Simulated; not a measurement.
# Metal on semiconductor: SiC/ZrB2, part 3 of 5

Wanted: barrier heights, local density of states and T(E) for SiC/ZrB2. The semiconductor is SiC zinc blende(111), undoped, with its far face capped by hydrogen, and the metal is ZrB2 AlB2(0001), in direct contact. After relaxation the nearest pair at the metal is B–Si at 2.66 Å, at a slant, too long for a bond. The common net has a side of 3.097 Å, which strains the semiconductor by +0.0 % and the metal by -2.6 %, against typed lattice constants near PBE's. The first steps treat the bulk crystals alone.

PBE DFT, plane waves, PAW files (the session's first sound run).

So far. Step 4 (Relaxation): The largest force component on a free atom ends at 0.0049 eV/Å. The work functions of the outer faces are 2.93 and 6.03 eV.

**5. T(E) from the semiconductor into the metal, atomic planes in the barrier 6, gap between the electrodes 9.67 Å**

This step: PBE DFT, plane waves, PAW files; ballistic transmission by layer matching between semi-infinite leads.

System of this step: SiC/ZrB2. The cell holds 50 atoms: 13 C, 13 Si, 16 B, 7 Zr and 1 H. Its edges and angles: a = 3.097 Å, b = 3.097 Å, c = 87.288 Å, α = 90.0°, β = 90.0°, γ = 120.0°. Regions: left electrode, 20 atoms (10 C and 10 Si); barrier, 6 atoms (3 C and 3 Si); right electrode, 23 atoms (16 B and 7 Zr). Vacuum lies along c.

The semiconductor is one lead and the metal the other. The lead's open channels mark its band edges against the Fermi level.

Input file input.yaml:

```yaml
crystal:
  lattice:
    - [3.097, 0.0, 0.0]
    - [-1.5485, 2.6820806755, 0.0]
    - [0.0, 0.0, 87.2878346613]
  atoms:
    - { symbol: C, position: [0.66666667, 0.33333333, 0.1729908877] }
    - { symbol: Si, position: [0.0, 0.0, 0.1802325536] }
    - { symbol: C, position: [0.0, 0.0, 0.2019602445] }
    - { symbol: Si, position: [0.33333333, 0.66666667, 0.2092019104] }
    - { symbol: C, position: [0.33333333, 0.66666667, 0.2309296014] }
    - { symbol: Si, position: [0.66666667, 0.33333333, 0.2381712672] }
    - { symbol: C, position: [0.66666667, 0.33333333, 0.2598989582] }
    - { symbol: Si, position: [0.0, 0.0, 0.2671406241] }
    - { symbol: C, position: [0.0, 0.0, 0.2888683151] }
    - { symbol: Si, position: [0.33333333, 0.66666667, 0.2961099809] }
    - { symbol: C, position: [0.33333333, 0.66666667, 0.3178376719] }
    - { symbol: Si, position: [0.66666667, 0.33333333, 0.3250793378] }
    - { symbol: C, position: [0.66666667, 0.33333333, 0.3468070288] }
    - { symbol: Si, position: [0.0, 0.0, 0.3540486946] }
    - { symbol: C, position: [0.0, 0.0, 0.3757763856] }
    - { symbol: Si, position: [0.33333333, 0.66666667, 0.3830180515] }
    - { symbol: C, position: [0.33333333, 0.66666667, 0.4047457424] }
    - { symbol: Si, position: [0.66666667, 0.33333333, 0.4119874083] }
    - { symbol: C, position: [0.66666667, 0.33333333, 0.4337121662] }
    - { symbol: Si, position: [0.0, 0.0, 0.440954186] }
    - { symbol: C, position: [0.0, 0.0, 0.462684865] }
    - { symbol: Si, position: [0.33333333, 0.66666667, 0.4699166787] }
    - { symbol: C, position: [0.33333333, 0.66666667, 0.4916522346] }
    - { symbol: Si, position: [0.66666667, 0.33333333, 0.4988711135] }
    - { symbol: C, position: [0.66666667, 0.33333333, 0.5207091668] }
    - { symbol: Si, position: [0.0, 0.0, 0.5287391787] }
    - { symbol: B, position: [0.33333333, 0.66666667, 0.5513528987] }
    - { symbol: B, position: [0.66666667, 0.33333333, 0.5521992482] }
    - { symbol: Zr, position: [0.0, 0.0, 0.5722930077] }
    - { symbol: B, position: [0.33333333, 0.66666667, 0.5928813657] }
    - { symbol: B, position: [0.66666667, 0.33333333, 0.5928813657] }
    - { symbol: Zr, position: [0.0, 0.0, 0.6134421767] }
    - { symbol: B, position: [0.33333333, 0.66666667, 0.6340029877] }
    - { symbol: B, position: [0.66666667, 0.33333333, 0.6340029877] }
    - { symbol: Zr, position: [0.0, 0.0, 0.6545637986] }
    - { symbol: B, position: [0.33333333, 0.66666667, 0.6751246096] }
    - { symbol: B, position: [0.66666667, 0.33333333, 0.6751246096] }
    - { symbol: Zr, position: [0.0, 0.0, 0.6956854206] }
    - { symbol: B, position: [0.33333333, 0.66666667, 0.7162462316] }
    - { symbol: B, position: [0.66666667, 0.33333333, 0.7162462316] }
    - { symbol: Zr, position: [0.0, 0.0, 0.7368070426] }
    - { symbol: B, position: [0.33333333, 0.66666667, 0.7573678536] }
    - { symbol: B, position: [0.66666667, 0.33333333, 0.7573678536] }
    - { symbol: Zr, position: [0.0, 0.0, 0.7779286646] }
    - { symbol: B, position: [0.33333333, 0.66666667, 0.7984894756] }
    - { symbol: B, position: [0.66666667, 0.33333333, 0.7984894756] }
    - { symbol: Zr, position: [0.0, 0.0, 0.8190502865] }
    - { symbol: B, position: [0.33333333, 0.66666667, 0.8396110975] }
    - { symbol: B, position: [0.66666667, 0.33333333, 0.8396110975] }
    - { symbol: H, position: [0.66666667, 0.33333333, 0.1603889025] }
kpoints:
  mp_grid: { grid: [12, 12, 1] }
scf:
  occupations: { method: fermi_dirac, width: 0.1 }
  max_iter: 150
hamiltonian:
  xc: pbe
efield:
  axis: 3
  dipole_correction: true
output:
  transmission:
    kmesh: [18, 18]
    e_range: [-2.5, 2.5]
    de: 0.05
    leads: [[8, 10], [37, 40]]
  dos: { projected: true, e_range: [-6, 5], de: 0.05 }
  write_potential: true
  write_density: true
  volumetric_format: npy
  elf: true
```

Run with:

```bash
> dft run input.yaml --threads 4 --pin off --max-ram 12288MiB --backend cpu --events-out ev --progress --plain --runs-dir out
```

Numbers of over 12 decimals in the logs are rounded to 6 here.

The program printed:

```text
[...]
Crystal: 50 atoms, lattice volume = 725.048 Å³
Basis set: ecut = 420 eV, 14079 PW (Γ)
Bands: 169, of which v1, the nominal top of the filled ones, is band 119 counted from 1 (118 counted from 0)
Symmetry: 6 space group operations
[...]
k-points: 19 of 144 (time reversal used)
[...]
SCF iter   1: F=—  HF=-43347.947328 eV  |F-HF|=—  |Δ(HF+E_count)|=         —  Δρ=3.45e-3  dr2=2.55e0  ethr=1.77e-3  p=-0.172 e·Å  D=-4.29e-2 V/Å  ΔV_dip=3.74 eV  dr2_dipole=6.13e-1  V_vac-E_F(+/−)=6.15/2.41 eV  ⟨swp⟩=12.2  Hψ=20057  notcnv=0  defer=259
[...]
SCF iter  17: F=-43347.862651 eV  HF=-43347.862651 eV  |F-HF|=5.01e-8  |Δ(HF+E_count)|=   2.15e-8  Δρ=1.75e-6  dr2=7.45e-8  ethr=4.22e-11  p=-0.139 e·Å  D=-3.48e-2 V/Å  ΔV_dip=3.03 eV  dr2_dipole=1.23e-8  V_vac-E_F(+/−)=6.17/3.14 eV  ⟨swp⟩=30.4  Hψ=19872  notcnv=0
SCF 1 converged in 17 iterations: F = -43347.862651 eV  dr2 = 7.45e-8
[...]
transmission: 205 of 2035 steps passed
transmission: 407 of 2035 steps passed
[...]
transmission: 2035 of 2035 steps passed
WARN: The output density's exchange-correlation potential varies sharply where the density is thin. Do not read a vacuum level from v_tot or v_xc, or from such a field of the output density. On a cell that repeats whose density bears no net charge and no dipole along the vacuum's axis use v_es (v_loc + v_h of the components); under efield.dipole_correction with no amplitude use v_es + v_field, which holds any externa [...]
SCF converged after 17 iterations
Free energy (F): -43347.862651 eV
[...]
Internal energy: -43347.716670 eV  (E = F + TS)
E sigma→0 (E₀):  -43347.789661 eV
Entropy (-TS):   -0.145981 eV (-2.920 meV/atom)
Fermi energy:    7.290651 eV
Dipole field:    D = -0.034831 V/Å  (p = -0.139563 e·Å, saw-weighted, corrected)
Work function:   Φ+ = 6.1729 eV   Φ− = 3.1326 eV
[...]
--- Band table (eV; the first three rows and the last of 19) ---
  k-point 0: bands = [... 115 lower, 7.5339, 7.8327, 8.2194, 8.2194, 8.3129, 8.4635, 8.4635, 8.5099, ... 46 higher]
  k-point 1: bands = [... 115 lower, 7.2306, 7.6215, 7.8529, 8.0877, 8.4478, 8.4954, 8.5641, 8.6864, ... 46 higher]
  k-point 2: bands = [... 115 lower, 6.7644, 6.8205, 7.1144, 7.5988, 8.4506, 8.6329, 8.7119, 8.9911, ... 46 higher]
  k-point 18: bands = [... 115 lower, 4.9770, 6.1397, 6.5945, 7.5801, 7.5801, 7.7193, 9.1240, 9.1408, ... 46 higher]
--- Transmission ---
  basis      : 73 plane waves across, 55 finite elements along
  points     : 37, standing for a mesh of 18 x 18
  energies   : 101 from -2.500000 to 2.500000 eV about the Fermi level, 0.050000 eV apart; the leads are filled to 0.000000 eV, and channels, transmission and decay are at 0.000000 eV
  crystal 0  : C1Si1, at the sites [8, 10], period 2.5287 Å, over 31.61 Å; its Hamiltonian steps by up to 4.4 meV
    offset         : up to 0.0000 Å between an atom of the period and one for which it stands
    channels       : 0.000000e0 a spin
    conductance    : none, the energies end too early or step too widely for 300 K: set another output.transmission.e_range or a lower de, or, where they end at an eighth of basis.ecutwfc, a higher one
    slowest decay  : 0.1421 /Å at (0.5000, 0.0000)
  crystal 1  : Zr1B2, at the sites [37, 40], period 3.5894 Å, over 25.13 Å; its Hamiltonian steps by up to 54.0 meV: too much for a lead, lay more layers or, if its atoms are ordered, name the step of that order
[...]
channels       : 2.067901e-1 a spin
[...]
slowest decay  : 0.0332 /Å at (0.2222, 0.2222)
  junction   : crystal 0 to crystal 1, 31.54 to 59.13 Å
    transmission   : 0.000000e0 a spin
[...]
```

The job ended after 5.4 min (4 threads of Arm Neoverse V1, shared host; peak memory 4.1 GiB; 21 min of CPU time).

In the SCF lines HF is the Harris–Foulkes energy and dr2 the Hartree energy of the density residual, in eV; the loop may stop once dr2 is under the threshold and the program's other checks hold. Hψ counts applications of the Hamiltonian.

This step gave:

```yaml
free_energy: -43347.8627 eV
fermi_energy: 7.291 eV
level_to_which_the_leads_are_filled: 0 eV from the Fermi level
transmission_at_the_fermi_level_a_spin_zone_mean: 0
channels_of_the_lower_lead: 0
channels_of_the_upper_lead: 0.2068
potential_step_in_the_lower_lead: 4.4 meV
potential_step_in_the_upper_lead: 54 meV
work_function_upper_face: 6.173 eV
work_function_lower_face: 3.133 eV
dipole_moment: -0.1396 e·Å
dipole_field: -0.03483 V/Å
```

One spin. Transmission, zone mean against energy, zero at the Fermi level:

```
energy (eV)  transmission, zone mean
     -2.400                    0.159
     -2.300                    0.173
     -2.200                    0.150
     -2.000                    0.168
     -1.800                    0.205
     -1.600                    0.149
     -1.400                    0.109
     -1.200                   0.0392
     -1.000                        0
     -0.800                        0
     -0.600                        0
     -0.400                        0
     -0.200                        0
      0.000                        0
      0.200                        0
      0.400                        0
      0.600                        0
      0.800                        0
      1.000                  0.00185
      1.200                  0.00737
      1.400                   0.0134
      1.600                   0.0224
      1.800                   0.0524
      2.000                    0.120
      2.200                    0.175
      2.300                    0.190
      2.400                    0.189
```

One spin. Open channels, zone mean against energy, zero at the Fermi level:

```
energy (eV)  lower lead  upper lead
     -2.400        1.35       0.790
     -2.200        1.17           1
     -2.000       0.898       0.926
     -1.800       0.620       0.796
     -1.600       0.472       0.731
     -1.400       0.324       0.824
     -1.200       0.157       0.639
     -1.000           0       0.472
     -0.800           0       0.546
     -0.600           0       0.318
     -0.400           0       0.225
     -0.200           0       0.299
      0.000           0       0.207
      0.200           0       0.410
      0.400     0.00926       0.522
      0.600      0.0648       0.707
      0.800       0.120       0.762
      1.000       0.139       0.886
      1.200       0.176        1.07
      1.400       0.306        1.25
      1.600       0.306        1.38
      1.800       0.361        1.64
      2.000       0.472        1.64
      2.200       0.528        1.64
      2.400       0.602        1.63
```

Projected DOS an atom over height of the atomic layer and energy from the Fermi level. Layers: H C Si C Si C Si C Si C Si C Si C Si C Si C Si C Si C Si C Si C Si B2 Zr B2 Zr B2 Zr B2 Zr B2 Zr B2 Zr B2 Zr B2; projections on atoms miss part of the total, and the computed bands can run out at the top of the range; a column is the mean of 3 neighbouring layers, the last of those left over.

Ten even steps from '_' (0.00 states/eV) to '@' (1.06 states/eV), each cell a mean:
```
::::--::--::------++@@**@@==
::::--::--::::::::==##==##==
::::----------::::==%%==##==
............::....--**--++--
..................--**--**--
____............::==++--++::
________________..::++--++::
__________________::==--==..
________________::::::..::..
________________....____..::
__________________....__..++
__________________::::..::::
....__..__..__....==--::----
..--::--::--::--::--++--==::
::++--++--++--==::==**++**##
--**--++==++==++--==========
--++==++==++==++--==******==
--**==++==++==++====++++++--
::++==++==++==++------==--::
--==--==--==--==----::----::
--------::--::----::::::::::
------------------::::::::::
```
Columns: height of the atomic layer (Å) from 14.9 to 71.5 (not evenly spaced); rows upwards: energy from the Fermi level (eV) from -6 to 5.

Electrostatic potential energy in the ca plane at fractional y = 0.333, with atoms of C and Si and B and H within 0.2 Å of it. With pseudopotentials it is smooth inside the atoms' cores, unlike the true potential.

Values in eV, 5 rows by 16 columns, each cell a mean:
```
  8   8   6   5 -22  -3 -10   5   2  -8   4   4  -9   1   3   2
  9   9   8   0 -46 -17 -43   2  -9 -35   6   6 -35 -10   7  -6
  9   8   6   4 -23  -3 -12   5   2  -9   4   5 -10   1   3   2
  5   3   1   7   4   8   4   0   6   5  -3  -3   4   3  -7   3
  5   3   1   7   5   8   4   0   7   5  -4  -3   4   3  -8   3
```
Columns run along c (16.0 Å, from fractional 0.45 to 0.63 of the cell; values clipped at the 3rd and 97th percentile), rows up along a (3.1 Å). Atoms in or near the plane, at fractional coordinates: Si at (0.50, 0.67), C at (0.52, 0.67), B at (0.55, 0.67), B at (0.59, 0.67).

Valence density in the ca plane at fractional y = 0.333, with atoms of C and Si and B and H within 0.2 Å of it. It is the smooth field of the valence electrons, not physical close to the nuclei.

Ten even steps from '0' (0.1 e/Å³) to '9' (1.8 e/Å³), each cell a mean:
```
10001221111344210012321111112332111111233211
00000110124798410023332100113333110011333211
00000100135999510022132100113223210012322311
00000110123687410023331100113333110011333211
10001222111234210012321111112332111111232211
21001221000011110011211133211221123321122112
31111221000001110011111245211111125421111112
21001221000012110012211133211221123311122112
```
Columns run along c (16.0 Å, from fractional 0.47 to 0.65 of the cell), rows up along a (3.1 Å). Atoms in or near the plane, at fractional coordinates: Si at (0.50, 0.67), C at (0.52, 0.67), B at (0.55, 0.67), B at (0.59, 0.67), B at (0.63, 0.67).

ELF in the ca plane at fractional y = 0.333, with atoms of C and Si and B and H within 0.2 Å of it. It is the smooth field of the valence electrons, not physical close to the nuclei.

Values, 5 rows by 16 columns, each cell a mean:
```
0.23 0.33 0.52 0.57 0.72 0.54 0.45 0.62 0.36 0.27 0.59 0.57 0.23 0.43 0.59 0.44
0.06 0.20 0.23 0.74 0.39 0.44 0.28 0.16 0.53 0.48 0.33 0.43 0.42 0.57 0.14 0.57
0.23 0.34 0.51 0.58 0.71 0.53 0.44 0.60 0.37 0.28 0.59 0.57 0.23 0.44 0.58 0.45
0.54 0.47 0.68 0.22 0.47 0.48 0.49 0.59 0.26 0.29 0.51 0.44 0.32 0.28 0.61 0.28
0.54 0.47 0.68 0.20 0.45 0.47 0.49 0.59 0.27 0.30 0.51 0.43 0.34 0.28 0.60 0.28
```
Columns run along c (16.0 Å, from fractional 0.47 to 0.65 of the cell), rows up along a (3.1 Å). Atoms in or near the plane, at fractional coordinates: Si at (0.50, 0.67), C at (0.52, 0.67), B at (0.55, 0.67), B at (0.59, 0.67), B at (0.63, 0.67).

The semiconductor's channels close between -1.10 and +0.30 eV. In the worse lead the potential repeats within 54 meV, which the program flags as too much for a lead, so the metal lead, which has this step, is on the short side.

[end of part 3 of 5]

[Logs are printed without paths, hosts, clocks, repeated set-up lines and the standing remarks that a program may print on its own settings, such as how far it seeks lower states.]

[Hosts, paths, dates, database ids (printed as entryN), source tags and the programs' standing remarks are cut or masked in the printed files.]
